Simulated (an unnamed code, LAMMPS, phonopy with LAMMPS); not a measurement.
# NaLiCl2 (R-3m): interatomic potentials against DFT phonons, part 2 of 4

Aim: how well do published interatomic potentials give the phonons of NaLiCl2 (R-3m)?

unnamed code; DFT PBEsol, scalar-relativistic, plane waves, PAW (first level; the others are named where they enter).

So far. Step 2 (A first look): A gap of 5.4 eV opens on this mesh, so the crystal is taken as an insulator; the start stands at -0.20 GPa. Step 5 (Tight relaxation): The pressure is down to 0.001 GPa, small enough for phonons.

The structure was built from a prototype and need not be the compound's stable phase.

## Step 6: Linear response in the unnamed code

Linear response needs no supercell and no finite shift, so it serves as the reference. The response to a field is asked too, for the Born charges and infrared strengths. Its interpolated bands hold the LO-TO term, so only solved modes are compared with the displaced cells.

File input.yaml:

```yaml
crystal:
  lattice:
    - [1.8791984774, 1.0849557468, 6.2190356497]
    - [-1.8791984774, 1.0849557468, 6.2190356497]
    - [0.0, -2.1699114936, 6.2190356497]
  atoms:
    - { symbol: Li, position: [0.0, 0.0, 0.0] }
    - { symbol: Na, position: [0.5, 0.5, 0.5] }
    - { symbol: Cl, position: [0.2575994174, 0.2575994174, 0.2575994174] }
    - { symbol: Cl, position: [0.7424005826, 0.7424005826, 0.7424005826] }
kpoints:
  mp_grid: { grid: [6, 6, 6] }
hamiltonian:
  xc: pbesol
scf:
  occupations: { method: fixed }
output:
  eigenvalues: true
phonons:
  method: dfpt
  qmesh: [2, 2, 2]
  temperatures: { t_max: 1000, t_step: 50 }
  qpath:
    path:
      - [[0.0, 0.0, 0.0], [0.5, 0.5, 0.5], [0.81304312, 0.18695688, 0.5]]
      - [[0.5, -0.18695688, 0.18695688], [0.5, 0.0, 0.0], [0.0, 0.0, 0.0], [0.34347844, -0.34347844, 0.0]]
      - [[0.65652156, 0.0, 0.34347844], [0.5, 0.0, 0.5], [0.0, 0.0, 0.0]]
    npoints: 12
```

Run with:

```
> dft run input.yaml --threads 2 --pin off --max-ram 5120MiB --backend cpu --events-out ev --progress --plain --runs-dir out
```

Numbers of over 12 decimals in the logs are rounded to 6 here.

The log of the run:

```text
Warning: phonons: the dynamical matrix that this run interpolates holds no multipole term above the dipole-dipole one, and a site of this crystal is no centre of inversion, so its interpolated transverse optical and acoustic branches and sound speeds can stay off near Gamma, and the density of states and the thermodynamics with them. What a run solves at a wave vector of phonons.qpoints, Gamma apart, where the deck admits one, is free of this, and under fd what a larger phonons.supercell samples
[...]
Crystal: 4 atoms, lattice volume = 76.078 Å³
Basis set: ecut = 420 eV, 1491 PW (Γ), exchange–correlation on 90×90×90 points (8 copies of the dense FFT grid, shifted against one another)
Bands: 17, of which v1, the nominal top of the filled ones, is band 13 counted from 1 (12 counted from 0)
Symmetry: 12 space group operations
k-points: 32 of 216
[...]
SCF iter   1: F=—  HF=-3807.710560 eV  |F-HF|=—  |Δ(HF+E_count)|=         —  Δρ=3.83e-3  dr2=1.44e-2  ethr=1.77e-3  ⟨swp⟩=5.0  Hψ=2211  notcnv=0  defer=56
[...]
SCF iter   8: F=-3807.704867 eV  HF=-3807.704867 eV  |F-HF|=3.64e-12  |Δ(HF+E_count)|=  8.04e-10  Δρ=1.06e-7  dr2=4.28e-12  ethr=1.00e-12  ⟨swp⟩=5.2  Hψ=3195  notcnv=0
SCF 1 converged in 8 iterations: F = -3807.704867 eV  dr2 = 4.28e-12
[...]
k-points: 68 of 216 (irreducible under 2 space group operations, time reversal used)
[...]
SCF iter   6: F=-3807.704867 eV  HF=-3807.704867 eV  |F-HF|=3.18e-12  |Δ(HF+E_count)|=  2.00e-11  Δρ=1.52e-7  dr2=7.82e-12  ethr=1.00e-12  ⟨swp⟩=4.5  Hψ=3912  notcnv=0
SCF 2 converged in 6 iterations: F = -3807.704867 eV  dr2 = 7.82e-12
NSCF: frozen V_eff on 5 k-points
DFPT response loops at Γ: preconditioner auto → none (the input reference at scf.mixing.eps_inf says where Resta's filter doesn't serve); β = 0.50; Broyden in place of MSR1
[...]
DFPT response loops at q = (-0.5, -0.5, -0.5) (fractional): preconditioner auto → Resta (q_TF=auto, 2.281 Å⁻¹)  ε∞=3.3 (no band partly filled); β = 1.00, the filter's whole step (`scf.mixing.beta` (0.50) is not read by the response loops at its default; to damp them type it under 1.00, their step now; it binds the ground state too); Broyden in place of MSR1
SCF converged after 8 iterations
Free energy (F): -3807.704867 eV
[...]
Internal energy: -3807.704867 eV  (E = F + TS)
E sigma→0 (E₀):  -3807.704867 eV
Fermi energy:    1.603536 eV
[...]
--- Band table (eV; the first three rows and the last of 32) ---
  k-point 0: bands = [... 9 lower, 1.3206, 1.5867, 1.6035, 1.6035, 7.0693, 8.3936, 11.4642, 11.4642]
  k-point 1: bands = [... 9 lower, 0.9814, 1.1745, 1.5007, 1.5011, 7.8579, 9.2077, 11.1469, 11.8344]
  k-point 2: bands = [... 9 lower, 0.0506, 0.9121, 1.1727, 1.3018, 9.1381, 9.8144, 10.7588, 11.5808]
  k-point 31: bands = [... 9 lower, 1.4261, 1.4261, 1.4884, 1.4884, 8.0842, 8.7957, 10.6272, 11.6548]
--- Phonons (Γ-DFPT): 6 representative perturbations + reference (Σ response iterations 21) ---
  ASR residual: 7.714e-5 → 0.000e0 eV/Å²; symmetrization residual: 5.291e-7 eV/Å²
  ASR residual per site (eV/Å²): 2.09e-5 7.71e-5 2.20e-5 2.20e-5
  Γ frequencies (cm⁻¹): 0.00 0.00 0.00 115.43 115.43 161.27 161.27 176.84 176.84 182.59 191.09 320.29
  Unit cell's response to a homogeneous field, on a k mesh of 6×6×6: 2 representative field directions (Σ response iterations 15)
  ε∞ (high-frequency dielectric tensor):
        2.792291     0.000000     0.000000
        0.000000     2.792291    -0.000000
        0.000000    -0.000000     2.786402
  ε⁰ (static dielectric tensor): not given — the deck does not say what the cell's rigid motions are, and on a molecule in a box or a wire the rigid rotations would enter the sum over the modes at Γ. For a crystal or a slab, whose only rigid motions are the translations, set phonons.rigid_motions: translations.
  Born effective charges Z* (e; rows j = field, columns β = displacement):
    site 0:
         1.21017   -0.00000   -0.00000
        -0.00000    1.21017   -0.00000
         0.00000   -0.00000    1.05574
    site 1:
         1.05478   -0.00000   -0.00000
         0.00000    1.05478   -0.00000
         0.00000   -0.00000    1.18787
    site 2:
        -1.13248    0.00000    0.00000
         0.00000   -1.13248    0.00000
         0.00000    0.00000   -1.12180
    site 3:
        -1.13248    0.00000    0.00000
        -0.00000   -1.13248    0.00000
        -0.00000    0.00000   -1.12180
  Z* charge neutrality: 2.465e-5 e pre-enforcement
  k-mesh period / interband length: 22.6 Å / 1.24 Å = 18.15 at k = (0.0000, 0.0000, 0.0000), direct gap 5.466 eV — 14 or more, which is no proof of convergence
  optical modes at Γ without the LO–TO term, one row a degenerate level:
      ω (cm⁻¹)  modes    IR ((D/Å)²/amu)
        115.43      2             0.0000
        161.27      2             0.0110
        176.84      2            15.2975
        182.59      1             5.0240
        191.09      1             0.0000
        320.29      1             1.7352
  optical modes at Γ + LO–TO along q̂ = [1.0000, 0.0000, 0.0000]:
      ω (cm⁻¹)  modes    IR ((D/Å)²/amu)
        115.43      2             0.0000
        161.27      1             0.0055
        161.28      1             0.0000
        176.84      1             7.6488
        182.59      1             5.0240
        191.09      1             0.0000
        320.29      1             1.7352
        328.82      1             7.6543
  optical modes at Γ + LO–TO along q̂ = [0.0000, 1.0000, 0.0000]:
      ω (cm⁻¹)  modes    IR ((D/Å)²/amu)
        115.43      2             0.0000
        161.27      1             0.0055
        161.28      1             0.0000
        176.84      1             7.6488
        182.59      1             5.0240
        191.09      1             0.0000
        320.29      1             1.7352
        328.82      1             7.6543
  optical modes at Γ + LO–TO along q̂ = [0.0000, 0.0000, 1.0000]:
      ω (cm⁻¹)  modes    IR ((D/Å)²/amu)
        115.43      2             0.0000
        161.27      2             0.0110
        176.84      2            15.2975
        191.09      1             0.0000
        259.21      1             1.7122
        369.79      1             5.0470
--- Phonons (arbitrary-q DFPT): 4 irreducible q on the 2×2×2 mesh ---
  q = [0.0000, 0.0000, 0.0000] (star 1, of the zone-centre solve; hermiticity 3.32e-7, symmetrization 5.35e-13): 0.00 0.00 0.00 115.43 115.43 161.27 161.27 176.84 176.84 182.59 191.09 320.29
  q = [0.0000, 0.0000, -0.5000] (star 3, 9 solved perturbations on 68 of 216 k-point pairs; hermiticity 4.20e-7, symmetrization 3.81e-13): 85.08 126.19 129.00 134.32 147.30 169.95 173.96 174.26 194.51 196.58 210.86 282.74
  q = [0.0000, -0.5000, -0.5000] (star 3, 6 solved perturbations in 540 linear systems a pass and spin channel, the states on 112 of 216 k-point pairs; hermiticity 5.53e-7, symmetrization 2.86e-11): 96.73 98.07 113.01 117.59 144.22 167.55 184.08 186.87 187.98 195.79 201.66 313.04
[...]
sum rule: each row above includes the acoustic sum rule's correction from the zone centre's row sums; it moved no ω² by more than (0.96 cm⁻¹)²
  mesh force constants: q→R imaginary residual 1.26e-17; ASR residual 7.714e-5 → 0.000e0 eV/Å²; symmetrization residual 1.332e-15 eV/Å²
  interpolated dispersion: 88 rows × 12 modes
  density of states and harmonic sums: on the 20×20×20 q-mesh, interpolated from the force constants of a 2×2×2 supercell (with the dipole–dipole term)
  largest difference from the sums on the solved wave vectors: F 6.70e-2 eV, S 9.94e-5 and C_V 3.21e-5 eV/K
  zero-point energy: 0.123687 eV/cell   skipped modes (ω ≤ 0): 3   left out of the sums: 3.13e-5 of the cell's modes: C_V's classical limit lies that fraction below 3 k_B per atom; for a crystal, a wire or a layer, F and S can be off by more, and a phonons.interpolated_qmesh denser along its periods is the remedy for the sampling
```

Run time: 4.1 min. Hardware: 2 threads of AMD EPYC 7R43, shared host; peak memory 0.84 GiB.

Numbers from this step:

```
sum-rule residual before enforcement                               : 7.71e-5 eV/Å²
miss of the charge sum rule                                        : 2.47e-5 e
lowest frequency on the path                                       : 0 cm⁻¹
share of modes beyond 3i cm⁻¹ on the dense interpolated mesh       : 0
mean frequency                                                     : 166.3 cm⁻¹
Debye temperature (second moment)                                  : 329 K
logarithmic mean frequency                                         : 154.9 cm⁻¹
highest optical zone-centre mode (no LO-TO term)                   : 320.3 cm⁻¹
lowest optical zone-centre mode                                    : 115.4 cm⁻¹
mean high-frequency dielectric constant                            : 2.790
largest Born charge in size (third of the trace)                   : 1.159 e
highest mode moved by the LO-TO term                               : 369.8 cm⁻¹
lowest mode on the q mesh (acoustic ones at the zone centre apart) : 68.65 cm⁻¹
zero-point energy per atom                                         : 30.92 meV
```

Frequencies (cm⁻¹) at each irreducible wavevector; negative means imaginary. Frequencies by wavevector:

| q (fractions) | star | mode 1 | mode 2 | mode 3 | mode 4 | mode 10 | mode 11 | mode 12 |
| --- | --- | --- | --- | --- | --- | --- | --- | --- |
| 0 0 0 | 1 | 0 | 0 | 0 | 115.4 | 182.6 | 191.1 | 320.3 |
| 0 0 -0.5 | 3 | 85.08 | 126.2 | 129 | 134.3 | 196.6 | 210.9 | 282.7 |
| 0 -0.5 -0.5 | 3 | 96.73 | 98.07 | 113 | 117.6 | 195.8 | 201.7 | 313 |
| -0.5 -0.5 -0.5 | 1 | 68.65 | 68.65 | 83.37 | 83.37 | 174.5 | 267.5 | 369.6 |

No LO-TO term; unit eigenvectors of the mass-weighted matrix. Modes at Γ, with each element's share of the kinetic energy:

| mode | frequency (cm⁻¹) | Li % | Na % | Cl % |
| --- | --- | --- | --- | --- |
| 1 | 0.0 | 7 | 23 | 70 |
| 2 | 0.0 | 7 | 23 | 70 |
| 3 | 0.0 | 7 | 23 | 70 |
| 4 | 115.4 | 0 | 0 | 100 |
| 5 | 115.4 | 0 | 0 | 100 |
| 6 | 161.3 | 27 | 64 | 9 |
| 7 | 161.3 | 27 | 64 | 9 |
| 8 | 176.8 | 66 | 13 | 21 |
| 9 | 176.8 | 66 | 13 | 21 |
| 10 | 182.6 | 11 | 60 | 29 |
| 11 | 191.1 | 0 | 0 | 100 |
| 12 | 320.3 | 83 | 17 | 0 |

Displacements in mode 5 (115.4 cm⁻¹), the largest set to 1:
```
Li1  0.00  0.00  0.00
Na2  0.00  0.00  0.00
Cl3 -1.00  0.11  0.00
Cl4  1.00 -0.11  0.00
```

Displacements in mode 9 (176.8 cm⁻¹), the largest set to 1:
```
Li1  1.00 -0.06  0.00
Na2  0.24 -0.01  0.00
Cl3 -0.18  0.01  0.00
Cl4 -0.18  0.01  0.00
```

Transverse modes. Lines of the infrared spectrum (strongest = 100):

| position (cm⁻¹) | label | IR intensity ((D/Å)²/amu), degenerate modes summed, relative |
| --- | --- | --- |
| 115 | Eg | 0.0 |
| 161 | Eu | 0.1 |
| 177 | Eu | 100 |
| 183 | A2u | 33 |
| 191 | A1g | 0.0 |
| 320 | A2u | 11 |

The lowest mode on the 2×2×2 mesh, acoustic ones at Γ apart, lies at 69 cm⁻¹.

## Step 7: The level's own cell, LAMMPS embedded-ion method (alkali halides)

A level has its own equilibrium cell, which is sought here. A fitted potential has no electrons, so forces cost next to nothing and the supercell can be larger; its curvature is only as good as its fit.

This step: embedded-ion method (alkali halides) interatomic potential (LAMMPS 22 Jul 2025).

File relax.py:

```python
import os
import numpy as np
from ase.io import read, write
from ase.calculators.lammpslib import LAMMPSlib
from ase.constraints import FixSymmetry
from ase.optimize import BFGS
from ase.filters import FrechetCellFilter

def calculator(label):
    return LAMMPSlib(lmpcmds=['pair_style eim', 'pair_coeff * * Li Na Cl ffield.eim Li Na Cl'],
                     atom_types={'Li': 1, 'Na': 2, 'Cl': 3}, lammps_header=['units metal', 'atom_style charge', 'atom_modify map array sort 0 0'], log_file=label + '.lammps', keep_alive=True)

atoms = read('POSCAR')
atoms.set_constraint(FixSymmetry(atoms, symprec=1e-3))
atoms.calc = calculator('relax')
opt = BFGS(FrechetCellFilter(atoms), trajectory='relax.traj')
if not opt.run(fmax=0.002, steps=80):
    raise RuntimeError('relaxation not converged')
print('cell', atoms.cell.cellpar().round(4), 'volume per atom', round(atoms.get_volume() / len(atoms), 4))
```

File POSCAR:

```
Li Na Cl
 1.0000000000000000
     1.8791984774186450    1.0849557467983892    6.2190356497272594
    -1.8791984774186450    1.0849557467983892    6.2190356497272594
    -0.0000000000000000   -2.1699114935967794    6.2190356497272594
 Li  Na  Cl 
   1   1   2
Direct
 -0.0000000000000000  0.0000000000000000  0.0000000000000000
  0.4999999999999998  0.5000000000000000  0.5000000000000000
  0.2575994173548038  0.2575994173548039  0.2575994173548039
  0.7424005826451959  0.7424005826451963  0.7424005826451964
```

Run with:

```
> python relax.py
```

The log of the run:

```text
[clock times left out]
Step          Energy          fmax
BFGS:    0      -13.383255        1.265420
BFGS:    1      -13.434590        0.808824
BFGS:    2      -13.484329        0.249013
BFGS:    3      -13.487190        0.214954
BFGS:    4      -13.490529        0.147522
BFGS:    5      -13.491499        0.068953
[...]
BFGS:    9      -13.492136        0.024228
BFGS:   10      -13.492180        0.008564
BFGS:   11      -13.492185        0.001116
cell [ 6.6419  6.6419  6.6419 33.3789 33.3789 33.3789] volume per atom 19.7442
```

The steps of the relaxation:

| step | energy less that of the first step (eV) | largest force (eV/Å) | volume (Å³) |
| --- | --- | --- | --- |
| 1 | 0.0000 | 1.2654 | 76.08 |
| 2 | -0.0513 | 0.8072 | 76.57 |
| 3 | -0.1011 | 0.0651 | 77.84 |
| 4 | -0.1039 | 0.1222 | 78.17 |
| 5 | -0.1073 | 0.1459 | 79.17 |
| 6 | -0.1082 | 0.0682 | 79.00 |
| 7 | -0.1086 | 0.0018 | 78.97 |
| 8 | -0.1086 | 0.0147 | 78.99 |
| 9 | -0.1088 | 0.0287 | 79.02 |
| 10 | -0.1089 | 0.0240 | 79.02 |
| 11 | -0.1089 | 0.0085 | 78.99 |
| 12 | -0.1089 | 0.0011 | 78.98 |

| conventional cell, symmetrised | before | after | change |
| --- | --- | --- | --- |
| a (Å) | 3.758 | 3.815 | +1.5 % |
| b (Å) | 3.758 | 3.815 | +1.5 % |
| c (Å) | 18.657 | 18.798 | +0.8 % |
| volume (Å³/atom) | 19.02 | 19.74 | +3.8 % |

The atoms that moved most (Å, as changes of fractional coordinates times the final cell):

| atom | dx | dy | dz | length |
| --- | --- | --- | --- | --- |
| Cl3 | 0.000 | 0.000 | -0.054 | 0.054 |
| Cl4 | 0.000 | 0.000 | 0.054 | 0.054 |

The relaxed structure:

```
Li Na Cl
1.0
     1.90746    1.10127    6.26611
    -1.90746    1.10127    6.26611
     0.00000   -2.20255    6.26611
Li Na Cl
1 1 2
Cartesian
  0.0000 0.0000 0.0000
  0.0000 0.0000 9.3992
  0.0000 0.0000 4.7880
  0.0000 0.0000 14.0103
```

Worked out from the results:

```yaml
volume_per_atom: 19.74 Å³
```

Its volume is 3.8 % above that of the first level.

## Step 8: Forces on displaced supercells, LAMMPS embedded-ion method (alkali halides) (own cell)

Moving one atom of a 3×3×3 supercell by 0.01 Å and reading all forces gives a row of force constants; symmetry keeps the number of cells small.

File forces.py:

```python
import os
import numpy as np
from ase.io import read, write
from ase.calculators.lammpslib import LAMMPSlib
from glob import glob

def calculator(label):
    return LAMMPSlib(lmpcmds=['pair_style eim', 'pair_coeff * * Li Na Cl ffield.eim Li Na Cl'],
                     atom_types={'Li': 1, 'Na': 2, 'Cl': 3}, lammps_header=['units metal', 'atom_style charge', 'atom_modify map array sort 0 0'], log_file=label + '.lammps', keep_alive=True)

forces = []
for name in sorted(glob('POSCAR-*')):
    atoms = read(name, format='vasp')
    atoms.calc = calculator(name.replace('POSCAR', 'disp'))
    forces.append(atoms.get_forces())
    print(name, 'energy', round(atoms.get_potential_energy(), 6), 'eV  largest force', round(float(abs(forces[-1]).max()), 5), 'eV/A', flush=True)
np.save('forces.npy', np.array(forces))
```

File POSCAR:

```
Li Na Cl
 1.0000000000000000
     1.9074605790318482    1.1012728954393034    6.2661090970708218
    -1.9074605790318462    1.1012728954393027    6.2661090970708218
     0.0000000000000000   -2.2025457408786044    6.2661091058583551
 Li  Na  Cl 
   1   1   2
Direct
  0.0000000000000000 -0.0000000000000000 -0.0000000000000000
  0.4999999999999999  0.4999999999999999  0.5000000000000000
  0.2547030000000000  0.2547030000000000  0.2547030000000001
  0.7452970000000001  0.7452969999999998  0.7452970000000000
```

File displace.py:

```python
import phonopy
from phonopy.interface.calculator import read_crystal_structure, write_supercells_with_displacements

cell, info = read_crystal_structure('POSCAR', interface_mode='vasp')
ph = phonopy.Phonopy(cell, supercell_matrix=[3, 3, 3], primitive_matrix='P')
ph.generate_displacements(distance=0.01)
write_supercells_with_displacements('vasp', ph.supercell, ph.supercells_with_displacements)
ph.save('phonopy_disp.yaml')
print(len(ph.supercells_with_displacements), 'displaced supercells of', len(ph.supercell), 'atoms')
```

Run with:

```
> python displace.py
> python forces.py
```

The log of the run:

```text
POSCAR-001 energy -364.288778 eV  largest force 0.04341 eV/A
POSCAR-002 energy -364.288539 eV  largest force 0.08802 eV/A
POSCAR-003 energy -364.288383 eV  largest force 0.11688 eV/A
POSCAR-004 energy -364.288403 eV  largest force 0.11492 eV/A
```

The largest force components lie between 0.043 and 0.12 eV/Å.

(Part 2 of 4 ends here.)

[Host names and launcher messages were left out of these logs when they were recorded.]

[Logs are printed without paths, hosts, clocks, repeated set-up lines and the standing remarks that a program may print on its own settings, such as how far it seeks lower states.]

[Hosts, paths, dates, database ids (printed as entryN), source tags and the programs' standing remarks are cut or masked in the printed files.]
